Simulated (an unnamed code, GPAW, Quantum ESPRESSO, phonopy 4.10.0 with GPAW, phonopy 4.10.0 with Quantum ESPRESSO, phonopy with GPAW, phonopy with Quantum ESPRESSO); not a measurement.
**NaIr (Pm-3m): modes at Γ in several programs**

Aim: the zone-centre modes of NaIr (Pm-3m) from the forces on displaced atoms, in more than one program.

Program: Quantum ESPRESSO 7.5. Level of theory: DFT LDA, scalar-relativistic, plane waves, JTH PAW pseudopotentials (first level). Results are calculated unless marked as measured.

Most raw output is cut from this account.

The structure was built from a prototype and need not be the compound's stable phase.

### 1. Set-up

Symmetry: Pm-3m, No. 221, cubic system. Conventional cell: a = 3.653 Å, b = 3.653 Å, c = 3.653 Å, α = 90.00°, β = 90.00°, γ = 90.00°. Nearest to Ir lie 8 Na at 3.16 Å. Nearest to Na lie 8 Ir at 3.16 Å. Farther neighbours are not listed.

### 2. A probe with smearing

A cheap run with smearing and empty bands tells whether the crystal has a gap, which sets the smearing width and the k meshes later on.

This step: DFT LDA, scalar-relativistic, plane waves, PAW; PAW set soft_1 (unnamed code).

File input.yaml:

```yaml
crystal:
  lattice:
    - [3.65269707, 0.0, 0.0]
    - [0.0, 3.65269707, 0.0]
    - [0.0, 0.0, 3.65269707]
  atoms:
    - { symbol: Ir, position: [0.0, 0.0, 0.0] }
    - { symbol: Na, position: [0.5, 0.5, 0.5] }
kpoints:
  mp_grid: { grid: [6, 6, 6] }
hamiltonian:
  xc: lda
  pseudopotentials: { kind: paw, paw: { folder: soft_1 }, xc_functional: pbe }
scf:
  occupations: { method: gaussian, width: 0.1 }
output:
  forces: true
  stress: true
  eigenvalues: true
```

The run is started by

```console
dft run input.yaml --threads 4 --pin off --max-ram 9216MiB --backend cpu --events-out ev --progress --plain --runs-dir out
```

Wall time 0.52 s (4 threads of Arm Neoverse V1, shared host); peak memory 0.28 GiB.

Numbers from this step:

```yaml
pressure: -14.52 GPa
volume_per_atom: 24.37 Å³
gap_on_the_k_mesh: 0 eV
```

No gap opens on this mesh, so smearing is kept; the start stands at -15 GPa.

### 3. The level's own cell, Quantum ESPRESSO LDA

A level has its own equilibrium cell, which is sought here; levels that aren't relaxed below take the first one's cell. Plane waves with JTH PAW potentials: the basis doesn't move with the atoms and converges with the cutoff.

This step: DFT LDA, scalar-relativistic, plane waves, JTH PAW pseudopotentials (Quantum ESPRESSO 7.5).

File relax.py:

```python
import os
import numpy as np
from ase.io import read, write
from ase.calculators.espresso import Espresso, EspressoProfile
from ase.constraints import FixSymmetry
from ase.optimize import BFGS
from ase.filters import FrechetCellFilter

def calculator(label):
    return Espresso(profile=EspressoProfile(command='mpirun -n 4 pw.x -nk 4', pseudo_dir=os.path.abspath('pseudo')), directory=label,
                    pseudopotentials={'Ir': 'Ir.upf', 'Na': 'Na.upf'}, kpts=(12, 12, 12),
                    input_data=dict(ecutwfc=68.0, ecutrho=340.0, occupations='smearing', smearing='fd', degauss=0.00735, conv_thr=1e-10,
                                    mixing_beta=0.7, electron_maxstep=200, tprnfor=True, tstress=True, disk_io='none'))

atoms = read('POSCAR')
atoms.set_constraint(FixSymmetry(atoms, symprec=1e-3))
atoms.calc = calculator('relax')
opt = BFGS(FrechetCellFilter(atoms), trajectory='relax.traj')
if not opt.run(fmax=0.002, steps=80):
    raise RuntimeError('relaxation not converged')
print('cell', atoms.cell.cellpar().round(4), 'volume per atom', round(atoms.get_volume() / len(atoms), 4))
```

File POSCAR:

```
Ir Na
 1.0000000000000000
     3.6526970699999999    0.0000000000000000    0.0000000000000000
     0.0000000000000000    3.6526970699999999    0.0000000000000000
     0.0000000000000000    0.0000000000000000    3.6526970699999999
 Ir  Na 
   1   1
Direct
  0.0000000000000000  0.0000000000000000  0.0000000000000000
  0.5000000000000000  0.5000000000000000  0.5000000000000000
```

The run is started by

```console
python relax.py
```

Step by step:

```
step  energy less that of the first step (eV)  volume (Å³)
   1                                   0.0000        48.73
   2                                  -0.2016        46.50
   3                                  -1.1820        34.45
   4                                  -1.1366        27.42
   5                                  -1.2851        31.43
   6                                  -1.2885        30.92
   7                                  -1.2885        30.82
```

```
     cell as run  before  after   change
           a (Å)   3.653  3.135  -14.2 %
           b (Å)   3.653  3.135  -14.2 %
           c (Å)   3.653  3.135  -14.2 %
volume (Å³/atom)   24.37  15.41  -36.8 %
```

The relaxed structure:

```cif
data_structure
_symmetry_space_group_name_H-M 'P 1'
_symmetry_Int_Tables_number 1
_cell_length_a 3.1352
_cell_length_b 3.1352
_cell_length_c 3.1352
_cell_angle_alpha 90.000
_cell_angle_beta 90.000
_cell_angle_gamma 90.000
_cell_volume 30.82
loop_
_atom_site_label
_atom_site_type_symbol
_atom_site_fract_x
_atom_site_fract_y
_atom_site_fract_z
_atom_site_occupancy
Ir1 Ir 0.00000 0.00000 0.00000 1
Na2 Na 0.50000 0.50000 0.50000 1
```

Worked out from the results:

```
volume per atom : 15.41 Å³
```

The cutoff is raised for this step, since the stress converges more slowly than the forces and a low one would shrink the cell.

### 4. Displaced cells, Quantum ESPRESSO LDA (own cell)

At the zone centre all cells move alike, so single atoms of the unit cell are moved, by 0.02 Å along the few directions that symmetry leaves unlike.

File forces.py:

```python
import os
import numpy as np
from ase.io import read, write
from ase.calculators.espresso import Espresso, EspressoProfile
from glob import glob

def calculator(label):
    return Espresso(profile=EspressoProfile(command='mpirun -n 4 pw.x -nk 4', pseudo_dir=os.path.abspath('pseudo')), directory=label,
                    pseudopotentials={'Ir': 'Ir.upf', 'Na': 'Na.upf'}, kpts=(12, 12, 12),
                    input_data=dict(ecutwfc=50.0, ecutrho=250.0, occupations='smearing', smearing='fd', degauss=0.00735, conv_thr=1e-10,
                                    mixing_beta=0.7, electron_maxstep=200, tprnfor=True, tstress=False, disk_io='none'))

forces = []
for name in sorted(glob('POSCAR-*')):
    atoms = read(name, format='vasp')
    atoms.calc = calculator(name.replace('POSCAR', 'disp'))
    forces.append(atoms.get_forces())
    print(name, 'energy', round(atoms.get_potential_energy(), 6), 'eV  largest force', round(float(abs(forces[-1]).max()), 5), 'eV/A', flush=True)
np.save('forces.npy', np.array(forces))
```

File POSCAR:

```
Ir Na
 1.0000000000000000
     3.1352282999999983    0.0000000000000000    0.0000000000000000
     0.0000000000000000    3.1352282999999983    0.0000000000000000
     0.0000000000000000    0.0000000000000000    3.1352282999999983
 Ir  Na 
   1   1
Direct
  0.0000000000000000  0.0000000000000000  0.0000000000000000
  0.5000000000000000  0.5000000000000000  0.5000000000000000
```

File displace.py:

```python
import phonopy
from phonopy.interface.calculator import read_crystal_structure, write_supercells_with_displacements

cell, info = read_crystal_structure('POSCAR', interface_mode='vasp')
ph = phonopy.Phonopy(cell, supercell_matrix=[1, 1, 1], primitive_matrix='P')
ph.generate_displacements(distance=0.02)
write_supercells_with_displacements('vasp', ph.supercell, ph.supercells_with_displacements)
ph.save('phonopy_disp.yaml')
print(len(ph.supercells_with_displacements), 'displaced supercells of', len(ph.supercell), 'atoms')
```

The run is started by

```console
python displace.py
python forces.py
```

The largest force component is 0.13 eV/Å. The forces are taken at 50 Ry, well under the cutoff of the relaxation, so they carry a larger basis error.

### 5. Force constants by phonopy, Quantum ESPRESSO LDA (own cell)

Forces over shifts give the constants, symmetry fills in the rest, and the drift of the forces is removed so that the acoustic modes vanish at Γ.

File phonons.py:

```python
import numpy as np
import phonopy

ph = phonopy.load('phonopy_disp.yaml', produce_fc=False, is_nac=False)
f = np.load('forces.npy')
ph.forces = f - f.mean(axis=1, keepdims=True)
ph.produce_force_constants()
ph.symmetrize_force_constants()
ph.run_qpoints([[0, 0, 0]])
print('THz', np.round(ph.qpoints.frequencies[0], 3))
ph.set_irreps([0, 0, 0], degeneracy_tolerance=0.05)
ph.show_irreps()
```

The run is started by

```console
python phonons.py
```

Worked out from the results:

```yaml
highest_optical_zone_centre_mode_no_lo_to_term: 295.8 cm⁻¹
lowest_optical_zone_centre_mode: 295.8 cm⁻¹
```

No LO-TO term; unit eigenvectors of the mass-weighted matrix. The modes at Γ (shares of kinetic energy by element, %):

```
mode  frequency (cm⁻¹)  symmetry  Ir %  Na %
   1               0.0       T1u    89    11
   2               0.0       T1u    89    11
   3               0.0       T1u    89    11
   4             295.8       T1u    11    89
   5             295.8       T1u    11    89
   6             295.8       T1u    11    89
```

Displacements in mode 6 (295.8 cm⁻¹), the largest set to 1:
```
Ir1  0.00  0.00 -0.12
Na2  0.00  0.00  1.00
```

The lowest optical mode at Γ lies at 296 cm⁻¹.

### 6. Relaxing the cell, GPAW LDA

A level has its own equilibrium cell, which is sought here; levels that aren't relaxed below take the first one's cell. Plane waves don't move with the atoms and converge with the cutoff; the PAW setups add fixed atomic parts.

This step: DFT LDA, scalar-relativistic, plane waves, GPAW PAW setups (GPAW 26.7.0).

File relax.py:

```python
import os
import numpy as np
from ase.io import read, write
from gpaw import GPAW, PW, FermiDirac
from ase.constraints import FixSymmetry
from ase.optimize import BFGS
from ase.filters import FrechetCellFilter

def calculator(label):
    return GPAW(mode=PW(850), xc='LDA', kpts={'size': (14, 14, 14), 'gamma': True}, occupations=FermiDirac(0.1),
                convergence={'forces': 1e-4, 'density': 1e-7}, maxiter=200, txt=label + '.txt')

atoms = read('POSCAR')
atoms.set_constraint(FixSymmetry(atoms, symprec=1e-3))
atoms.calc = calculator('relax')
opt = BFGS(FrechetCellFilter(atoms), trajectory='relax.traj')
if not opt.run(fmax=0.002, steps=80):
    raise RuntimeError('relaxation not converged')
print('cell', atoms.cell.cellpar().round(4), 'volume per atom', round(atoms.get_volume() / len(atoms), 4))
```

POSCAR is that of step 4.

The run is started by

```console
mpirun -n 4 gpaw python relax.py
```

Little changed from the start: no atom moved by 0.005 Å and no cell edge by 0.1 %.

Worked out from the results:

* volume per atom: 15.39 Å³

Its volume is 0.1 % below that of the first level. The cutoff is raised for this step, since the stress converges more slowly than the forces and a low one would shrink the cell.

### 7. Displaced cells, GPAW LDA (own cell)

File forces.py:

```python
import os
import numpy as np
from ase.io import read, write
from gpaw import GPAW, PW, FermiDirac
from glob import glob
from ase.parallel import parprint, world

def calculator(label):
    return GPAW(mode=PW(650), xc='LDA', kpts={'size': (14, 14, 14), 'gamma': True}, occupations=FermiDirac(0.1),
                convergence={'forces': 1e-4, 'density': 1e-7}, maxiter=200, txt=label + '.txt')

forces = []
for name in sorted(glob('POSCAR-*')):
    atoms = read(name, format='vasp')
    atoms.calc = calculator(name.replace('POSCAR', 'disp'))
    forces.append(atoms.get_forces())
    parprint(name, 'energy', round(atoms.get_potential_energy(), 6), 'eV  largest force', round(float(abs(forces[-1]).max()), 5), 'eV/A', flush=True)
if world.rank == 0:
    np.save('forces.npy', np.array(forces))
```

File POSCAR:

```
Ir Na
 1.0000000000000000
     3.1337971999999992    0.0000000000000000    0.0000000000000000
     0.0000000000000000    3.1337971999999992    0.0000000000000000
     0.0000000000000000    0.0000000000000000    3.1337971999999992
 Ir  Na 
   1   1
Direct
  0.0000000000000000  0.0000000000000000  0.0000000000000000
  0.5000000000000000  0.5000000000000000  0.5000000000000000
```

displace.py is that of step 4.

The run is started by

```console
python displace.py
mpirun -n 4 gpaw python forces.py
```

Worked out from the results:

```
net force left over, by displaced cell : 0, 0 eV/Å
```

The largest force component is 0.13 eV/Å. The forces are taken at 650 eV, well under the cutoff of the relaxation, so they carry a larger basis error.

### 8. Force constants by phonopy, GPAW LDA (own cell)

phonons.py is that of step 5.

The run is started by

```console
python phonons.py
```

Worked out from the results:

```yaml
highest_optical_zone_centre_mode_no_lo_to_term: 292.6 cm⁻¹
lowest_optical_zone_centre_mode: 292.6 cm⁻¹
```

No LO-TO term; unit eigenvectors of the mass-weighted matrix. Modes at Γ, with each element's share of the kinetic energy:

```
mode  frequency (cm⁻¹)  symmetry  Ir %  Na %
   1               0.0       T1u    89    11
   2               0.0       T1u    89    11
   3               0.0       T1u    89    11
   4             292.6       T1u    11    89
   5             292.6       T1u    11    89
   6             292.6       T1u    11    89
```

The highest optical mode goes from 296 cm⁻¹ in the first level to 293 cm⁻¹, in a cell 0.1 % smaller.

### 9. Side by side: Quantum ESPRESSO LDA JTH PAW 50 (own cell) and GPAW LDA 650 (own cell)

Both runs label their modes, so like is set beside like.

Worked out from the results:

```yaml
root_mean_square_difference: 3.18 cm⁻¹
largest_difference: 3.18 cm⁻¹
```

Optical modes, paired by symmetry label. Frequencies side by side, by row:

```
q (reciprocal lattice)  mode  Quantum ESPRESSO LDA JTH PAW 50 (own cell) (cm⁻¹)  GPAW LDA 650 (own cell) (cm⁻¹)
                 0 0 0     4                                              295.8                           292.6
                 0 0 0     5                                              295.8                           292.6
                 0 0 0     6                                              295.8                           292.6
```

The largest difference on the solved modes is 3.2 cm⁻¹, 1.1 % of the first level's highest frequency, on a mode that goes from 296 to 293 cm⁻¹.

### 10. Displaced cells, GPAW LDA szp(dzp)

Atomic orbitals (szp(dzp)) on a grid make a smaller and less complete basis than plane waves.

This step: DFT LDA, scalar-relativistic, numerical atomic orbitals (szp(dzp)), GPAW PAW setups (GPAW 26.7.0).

Changes to forces.py since step 7:

```diff
@@ -3,3 +3,3 @@
 from ase.io import read, write
-from gpaw import GPAW, PW, FermiDirac
+from gpaw import GPAW, FermiDirac
 from glob import glob
@@ -8,4 +8,4 @@
 def calculator(label):
-    return GPAW(mode=PW(650), xc='LDA', kpts={'size': (14, 14, 14), 'gamma': True}, occupations=FermiDirac(0.1),
-                convergence={'forces': 1e-4, 'density': 1e-7}, maxiter=200, txt=label + '.txt')
+    return GPAW(mode='lcao', basis='szp(dzp)', h=0.14, xc='LDA', kpts={'size': (14, 14, 14), 'gamma': True},
+                occupations=FermiDirac(0.1), convergence={'density': 1e-7}, maxiter=200, txt=label + '.txt')
```

File POSCAR:

```
Ir Na
 1.0000000000000000
     3.1352282999999983    0.0000000000000000    0.0000000000000000
     0.0000000000000000    3.1352282999999983    0.0000000000000000
     0.0000000000000000    0.0000000000000000    3.1352282999999983
 Ir  Na 
   1   1
Direct
  0.0000000000000000  0.0000000000000000  0.0000000000000000
  0.5000000000000000  0.5000000000000000  0.5000000000000000
```

displace.py is that of step 7.

The run is started by

```console
python displace.py
mpirun -n 4 gpaw python forces.py
```

The run was cut off at its time limit.

The time allotted to this level ran out, so this level gives no phonons.

### 11. All levels side by side

Results are set side by side.

Optical modes at the zone centre, no LO-TO term. Levels:

```
                                     level  volume (Å³/atom)  highest (cm⁻¹)  median (cm⁻¹)  lowest optical (cm⁻¹)  imaginary modes
Quantum ESPRESSO LDA JTH PAW 50 (own cell)             15.41           295.8          295.8                  295.8                0
                   GPAW LDA 650 (own cell)             15.39           292.6          292.6                  292.6                0
```

The highest mode spans 292.6 to 295.8 cm⁻¹ over the rows.

### 12. Outcome

- space group after relaxation: Pm-3m
- highest and lowest optical mode, Quantum ESPRESSO LDA JTH PAW 50 (own cell): 296 and 296 cm⁻¹
- highest and lowest optical mode, GPAW LDA 650 (own cell): 293 and 293 cm⁻¹
- highest optical zone-centre mode (no LO-TO term) (first level): 295.8 cm⁻¹

In words: With Quantum ESPRESSO LDA the optical modes of NaIr at the zone centre lie at 296 cm⁻¹, so it is stable at Γ. Each in its own relaxed cell, GPAW LDA 650 misses Quantum ESPRESSO LDA JTH PAW 50 by 1.1 % of its highest frequency (root mean square). The levels ran on unlike k meshes (12×12×12 and 14×14×14), which enters the differences in a metal. No phonons were obtained from GPAW LDA szp(dzp). No row of the table has an imaginary mode at the zone centre; other wavevectors were not solved. These are harmonic frequencies at zero temperature: anharmonic shifts and linewidths and thermal expansion are left out. Spin-orbit coupling is left out, which can matter for the heavy elements here. In a metal the frequencies hang on the k mesh and the smearing, most of all near Kohn anomalies. The unnamed code's run uses PAW files made for PBE under another functional. The structure is a hypothetical one, built on a prototype. The electrons are smeared by 0.1 eV in the forces, which acts like an electron temperature; in a metal or semimetal, modes can move by several per cent with it and with the k mesh.

[Host names and launcher messages were left out of these logs when they were recorded.]

[Logs are printed without paths, hosts, clocks, repeated set-up lines and the standing remarks that a program may print on its own settings, such as how far it seeks lower states.]

[Hosts, paths, dates, database ids (printed as entryN), source tags and the programs' standing remarks are cut or masked in the printed files.]
